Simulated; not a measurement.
# Thickness series of a Pt/BeO/Rh junction, part 2 of 3

Wanted: T(E), the conductance and its decay constant for Pt/BeO/Rh. The lower electrode is Pt fcc(111), the upper one Rh fcc(111); the barrier is BeO wurtzite(0001) (whole bilayers). In the first transport cell, after relaxation, the nearest pair of electrode and barrier is Pt–O at 2.21 Å, along the normal, at the lower face and Rh–Be at 2.49 Å, along the normal, at the upper one. All share a net of side 2.807 Å, which strains the lower electrode by +0.0 %, the upper one by +3.6 % and the barrier by +3.6 %, against typed lattice constants near PBE's. The first steps treat the bulk electrodes alone.

PBE DFT, plane waves, PAW files (the session's first sound run).

So far, transmission at the Fermi level (a spin, zone mean): step 5 (transmission over a wide range of energy) 3.0e-4. Also channels of the lower lead: step 5 1.83.

**6. Conductance, atomic planes in the barrier 4, gap between the electrodes 7.3 Å**

System of this step: Pt/BeO/Rh. The cell holds 20 atoms: 8 Pt, 2 O, 2 Be and 8 Rh. Cell: a = 2.807 Å, b = 2.807 Å, c = 52.535 Å, α = 90.0°, β = 90.0°, γ = 120.0°. Regions: left electrode, 8 atoms (8 Pt); barrier, 4 atoms (2 O and 2 Be); right electrode, 8 atoms (8 Rh). Vacuum lies along c.

The conductance needs T(E) within ten thermal energies of the Fermi level, on steps under 1.5 kT, and a finer mesh (36×36), since the current can rest on few wavevectors.

Input file input.yaml:

```yaml
crystal:
  lattice:
    - [2.807, 0.0, 0.0]
    - [-1.4035, 2.4309333084, 0.0]
    - [0.0, 0.0, 52.5347950309]
  atoms:
    - { symbol: Pt, position: [0.66666667, 0.33333333, 0.1332450235] }
    - { symbol: Pt, position: [0.0, 0.0, 0.1769177482] }
    - { symbol: Pt, position: [0.33333333, 0.66666667, 0.2205904729] }
    - { symbol: Pt, position: [0.66666667, 0.33333333, 0.2642631975] }
    - { symbol: Pt, position: [0.0, 0.0, 0.3079359222] }
    - { symbol: Pt, position: [0.33333333, 0.66666667, 0.3516086469] }
    - { symbol: Pt, position: [0.66666667, 0.33333333, 0.3952813715] }
    - { symbol: Pt, position: [0.0, 0.0, 0.4390280799] }
    - { symbol: O, position: [0.0, 0.0, 0.4811101449] }
    - { symbol: Be, position: [0.33333333, 0.66666667, 0.489257815] }
    - { symbol: O, position: [0.33333333, 0.66666667, 0.5216401357] }
    - { symbol: Be, position: [0.0, 0.0, 0.5305616863] }
    - { symbol: Rh, position: [0.0, 0.0, 0.5778899389] }
    - { symbol: Rh, position: [0.33333333, 0.66666667, 0.6188240853] }
    - { symbol: Rh, position: [0.66666667, 0.33333333, 0.6601459005] }
    - { symbol: Rh, position: [0.0, 0.0, 0.7014677157] }
    - { symbol: Rh, position: [0.33333333, 0.66666667, 0.7427895309] }
    - { symbol: Rh, position: [0.66666667, 0.33333333, 0.7841113461] }
    - { symbol: Rh, position: [0.0, 0.0, 0.8254331613] }
    - { symbol: Rh, position: [0.33333333, 0.66666667, 0.8667549765] }
kpoints:
  mp_grid: { grid: [12, 12, 1] }
scf:
  occupations: { method: fermi_dirac, width: 0.1 }
  max_iter: 150
hamiltonian:
  xc: pbe
output:
  transmission:
    kmesh: [36, 36]
    e_range: [-0.26, 0.27]
    de: 0.0375
    leads: [[3, 4], [16, 17]]
```

Run with:

```
> dft run input.yaml --threads 4 --pin off --max-ram 10240MiB --backend cpu --events-out ev --progress --plain --runs-dir out
```

It took 2.6 min on 4 threads of Arm Neoverse V2, shared host; peak memory 1.9 GiB.

Numbers from this step:

One spin. The transmission, zone mean by energy, zero at the Fermi level:

```csv
energy (eV),"transmission, zone mean"
-0.260,0.0336
-0.223,0.0308
-0.185,0.0299
-0.147,0.0261
-0.110,0.0275
-0.072,0.0282
-0.035,0.0276
0.003,0.0290
0.040,0.0309
0.077,0.0304
0.115,0.0306
0.152,0.0353
0.190,0.0325
0.228,0.0352
0.265,0.0451
```

One spin. The open channels, zone mean by energy, zero at the Fermi level:

| energy (eV) | lower lead | upper lead |
| --- | --- | --- |
| -0.260 | 2.00 | 1.71 |
| -0.223 | 2.00 | 1.73 |
| -0.185 | 2.06 | 1.78 |
| -0.147 | 1.99 | 1.76 |
| -0.110 | 1.91 | 1.76 |
| -0.072 | 1.88 | 1.76 |
| -0.035 | 1.82 | 1.83 |
| 0.003 | 1.78 | 1.81 |
| 0.040 | 1.55 | 1.81 |
| 0.077 | 1.44 | 1.88 |
| 0.115 | 1.31 | 1.97 |
| 0.152 | 1.19 | 2.00 |
| 0.190 | 1.15 | 2.06 |
| 0.228 | 1.04 | 2.08 |
| 0.265 | 0.993 | 2.12 |

Transmission over k1 and k2. At 0.0025 eV from the Fermi level.

Ten even steps from '_' (0.000) to '@' (0.342), each cell a mean:
```
........--____________________--__......____++____________________==..__
__....::..________________________..::..__..++__________....________..==
__::______________________________________::____________________________
________________________________________________________..______....____
__________________________________________________________..______..____
________________________________________________________________________
________________________............____________________________________
______________________....................______________________________
__::__________________........::::::::........__________________::==::==
__..__________________......::::@@++%%--::......________________....____
......::________________......::@@--..++%%::......________________::....
..__......________________......::++**++%%::::......________________....
__....::--__________________......::==--==::::......__________________--
__--..--______________________......................____________________
____________________________________................____________________
________________________________________________________________________
______..______..________________________________________________________
______....______..______________________________________________________
________________________________________________________________________
__--__________....__________----__....____________________________::..--
__..::..____________________++____......__..____________________........
..____--____________________--____......__::____________________::____..
```
Columns: k1 (b1) from -0.5 to 0.472; rows upwards: k2 (b2) from -0.5 to 0.472.

G = 3.3e13 S/m² (1/G = 0.0305 Ω µm²). The largest error estimate is 28 %, from the leads' potential steps. In the worse lead the potential repeats within 15 meV, which the program lets pass, though it still puts 28 % of error on the junction's conductance through them. By hand, Landauer's formula with T at one energy: G = (e²/h) ΣT / A = 3.874e-5 S × 0.0581 / 6.824 Å² = 3.3e13 S/m², with T summed over both spins. The printed value averages T over the Fermi window and is 0.99 times this.

**7. Conductance on a fine mesh, 24 atoms**

System of this step: Pt/BeO/Rh. The cell holds 24 atoms: 8 Pt, 4 O, 4 Be and 8 Rh. Its edges and angles: a = 2.807 Å, b = 2.807 Å, c = 56.880 Å, α = 90.0°, β = 90.0°, γ = 120.0°. Regions: left electrode, 8 atoms (8 Pt); barrier, 8 atoms (4 O and 4 Be); right electrode, 8 atoms (8 Rh). Vacuum lies along c.

Barrier layers are added or taken out in the middle, and the relaxed faces stay.

Input file input.yaml:

```yaml
crystal:
  lattice:
    - [2.807, 0.0, 0.0]
    - [-1.4035, 2.4309333084, 0.0]
    - [0.0, 0.0, 56.8796862853]
  atoms:
    - { symbol: Pt, position: [0.66666667, 0.33333333, 0.1230667828] }
    - { symbol: Pt, position: [0.0, 0.0, 0.1634034617] }
    - { symbol: Pt, position: [0.33333333, 0.66666667, 0.2037401405] }
    - { symbol: Pt, position: [0.66666667, 0.33333333, 0.2440768194] }
    - { symbol: Pt, position: [0.0, 0.0, 0.2844134982] }
    - { symbol: Pt, position: [0.33333333, 0.66666667, 0.3247501771] }
    - { symbol: Pt, position: [0.66666667, 0.33333333, 0.3650868559] }
    - { symbol: Pt, position: [0.0, 0.0, 0.4054918671] }
    - { symbol: O, position: [0.0, 0.0, 0.4443593926] }
    - { symbol: Be, position: [0.33333333, 0.66666667, 0.4518846834] }
    - { symbol: O, position: [0.33333333, 0.66666667, 0.4817934029] }
    - { symbol: Be, position: [0.0, 0.0, 0.4901998709] }
    - { symbol: O, position: [0.0, 0.0, 0.5199256317] }
    - { symbol: Be, position: [0.33333333, 0.66666667, 0.5283383542] }
    - { symbol: O, position: [0.33333333, 0.66666667, 0.5581808012] }
    - { symbol: Be, position: [0.0, 0.0, 0.5664208577] }
    - { symbol: Rh, position: [0.0, 0.0, 0.6101338283] }
    - { symbol: Rh, position: [0.33333333, 0.66666667, 0.6479411218] }
    - { symbol: Rh, position: [0.66666667, 0.33333333, 0.686106471] }
    - { symbol: Rh, position: [0.0, 0.0, 0.7242718202] }
    - { symbol: Rh, position: [0.33333333, 0.66666667, 0.7624371695] }
    - { symbol: Rh, position: [0.66666667, 0.33333333, 0.8006025187] }
    - { symbol: Rh, position: [0.0, 0.0, 0.8387678679] }
    - { symbol: Rh, position: [0.33333333, 0.66666667, 0.8769332172] }
kpoints:
  mp_grid: { grid: [12, 12, 1] }
scf:
  occupations: { method: fermi_dirac, width: 0.1 }
  max_iter: 150
hamiltonian:
  xc: pbe
output:
  transmission:
    kmesh: [36, 36]
    e_range: [-0.26, 0.27]
    de: 0.0375
    leads: [[3, 4], [20, 21]]
```

Run time: 3.7 min. Hardware: 4 threads; peak memory 2.2 GiB.

This step gave:

One spin. Table of transmission, zone mean by energy, zero at the Fermi level:

| energy (eV) | transmission, zone mean |
| --- | --- |
| -0.260 | 3.8e-4 |
| -0.223 | 3.0e-4 |
| -0.185 | 2.6e-4 |
| -0.147 | 2.4e-4 |
| -0.110 | 2.3e-4 |
| -0.072 | 2.1e-4 |
| -0.035 | 2.8e-4 |
| 0.003 | 2.5e-4 |
| 0.040 | 2.8e-4 |
| 0.077 | 2.3e-4 |
| 0.115 | 1.9e-4 |
| 0.152 | 2.4e-4 |
| 0.190 | 1.7e-4 |
| 0.228 | 1.5e-4 |
| 0.265 | 1.6e-4 |

One spin. Open channels, zone mean against energy, zero at the Fermi level:

(Unchanged from step 6.)

Transmission over k1 and k2. At 0.0025 eV from the Fermi level.

Ten even steps from '0' (0.00 × 1e-3) to '9' (7.44 × 1e-3), each cell a mean:
```
000000000000000000000000000000000000
000100000000000000100000000000000000
000000000000000000000000000000000000
000000000000000000000000000000000000
000000000000000000000000000000000000
000000000000000000000000000000000000
000000000000000000000000000000000000
000000000000000000000000000000000000
000000000000000111100000000000000000
000000000000001195821000000000000000
000100000000000194157100000000000100
000000000000000015759110000000000000
000000000000000001323110000000000000
000000000000000000000000000000000000
000000000000000000000000000000000000
000000000000000000000000000000000000
000000000000000000000000000000000000
000000000000000000000000000000000000
000000000000000000000000000000000000
000000000000000000000000000000000000
000000000000000000000000000000000000
000000000000000000000000000000000000
```
Columns: k1 (b1) from -0.5 to 0.472; rows upwards: k2 (b2) from -0.5 to 0.472.

G = 2.9e11 S/m² (1/G = 3.47 Ω µm²), 0.0088 times the step before of this kind. The largest error estimate is 42 %, from the leads' potential steps. In the worse lead the potential repeats within 15 meV, which the program lets pass, though it still puts 42 % of error on the junction's conductance through them.

**8. Conductance on a fine mesh, atomic planes in the barrier 12, gap between the electrodes 15.98 Å**

System of this step: Pt/BeO/Rh. The cell holds 28 atoms: 8 Pt, 6 O, 6 Be and 8 Rh. Cell: a = 2.807 Å, b = 2.807 Å, c = 61.225 Å, α = 90.0°, β = 90.0°, γ = 120.0°. Regions: left electrode, 8 atoms (8 Pt); barrier, 12 atoms (6 O and 6 Be); right electrode, 8 atoms (8 Rh). Vacuum lies along c.

Input file input.yaml:

```yaml
crystal:
  lattice:
    - [2.807, 0.0, 0.0]
    - [-1.4035, 2.4309333084, 0.0]
    - [0.0, 0.0, 61.2245775396]
  atoms:
    - { symbol: Pt, position: [0.66666667, 0.33333333, 0.1143331695] }
    - { symbol: Pt, position: [0.0, 0.0, 0.1518072972] }
    - { symbol: Pt, position: [0.33333333, 0.66666667, 0.1892814249] }
    - { symbol: Pt, position: [0.66666667, 0.33333333, 0.2267555527] }
    - { symbol: Pt, position: [0.0, 0.0, 0.2642296804] }
    - { symbol: Pt, position: [0.33333333, 0.66666667, 0.3017038081] }
    - { symbol: Pt, position: [0.66666667, 0.33333333, 0.3391779358] }
    - { symbol: Pt, position: [0.0, 0.0, 0.3767155466] }
[... 16 atom lines left out ...]
    - { symbol: Rh, position: [0.33333333, 0.66666667, 0.7792961615] }
    - { symbol: Rh, position: [0.66666667, 0.33333333, 0.8147530512] }
    - { symbol: Rh, position: [0.0, 0.0, 0.8502099408] }
    - { symbol: Rh, position: [0.33333333, 0.66666667, 0.8856668305] }
kpoints:
  mp_grid: { grid: [12, 12, 1] }
scf:
  occupations: { method: fermi_dirac, width: 0.1 }
  max_iter: 150
hamiltonian:
  xc: pbe
output:
  transmission:
    kmesh: [36, 36]
    e_range: [-0.26, 0.27]
    de: 0.0375
    leads: [[3, 4], [24, 25]]
```

It took 3.2 min on 4 threads; peak memory 2.5 GiB; 11 min of CPU time.

G = 3.3e9 S/m² (1/G = 299 Ω µm²), 0.012 times the step before of this kind. The largest error estimate is 32 %, from the leads' potential steps. In the worse lead the potential repeats within 15 meV, which the program lets pass, though it still puts 32 % of error on the junction's conductance through them.

**9. Side by side**

Times are for 4 threads of Arm Neoverse V2, shared host. Results by setting:

```
no.  gap between the electrodes (Å)  junction conductance (S/m²)  resistance-area product beyond the leads (Ω um²)     time  memory (GiB)
  1                             7.3                      3.28e13                                           0.03000  2.6 min           1.9
  2                           11.64                      2.88e11                                             3.466  3.7 min           2.2
  3                           15.98                       3.34e9                                             299.1  3.2 min           2.5
```

The runs together. The transmission, zone mean by energy, zero at the Fermi level:

| energy (eV) | 7.3 | 11.64 | 15.98 |
| --- | --- | --- | --- |
| -0.260 | 0.0336 | 3.8e-4 | 3.9e-6 |
| -0.223 | 0.0308 | 3.0e-4 | 3.0e-6 |
| -0.185 | 0.0299 | 2.6e-4 | 2.8e-6 |
| -0.147 | 0.0261 | 2.4e-4 | 2.6e-6 |
| -0.110 | 0.0275 | 2.3e-4 | 2.7e-6 |
| -0.072 | 0.0282 | 2.1e-4 | 2.7e-6 |
| -0.035 | 0.0276 | 2.8e-4 | 3.5e-6 |
| 0.003 | 0.0290 | 2.5e-4 | 3.1e-6 |
| 0.040 | 0.0309 | 2.8e-4 | 2.8e-6 |
| 0.077 | 0.0304 | 2.3e-4 | 2.6e-6 |
| 0.115 | 0.0306 | 1.9e-4 | 2.3e-6 |
| 0.152 | 0.0353 | 2.4e-4 | 3.0e-6 |
| 0.190 | 0.0325 | 1.7e-4 | 2.1e-6 |
| 0.228 | 0.0352 | 1.5e-4 | 2.0e-6 |
| 0.265 | 0.0451 | 1.6e-4 | 2.1e-6 |

**10. Decay with thickness**

This step: Fit of the logarithm of the conductance against the barrier's thickness, from PBE DFT, plane waves, PAW files.

No new run: the logarithm is fitted against the thickness.

Numbers from this step:

- decay constant of the conductance: 1.06 Å⁻¹
- r.m.s. misfit of ln G: 0.06

From the end points alone, β = ln(3.28e+13 / 3.34e+09) / 8.68 Å = 9.19 / 8.68 Å = 1.06 Å⁻¹.

(Part 2 of 3 ends here.)

[Logs are printed without paths, hosts, clocks, repeated set-up lines and the standing remarks that a program may print on its own settings, such as how far it seeks lower states.]

[Hosts, paths, dates, database ids (printed as entryN), source tags and the programs' standing remarks are cut or masked in the printed files.]
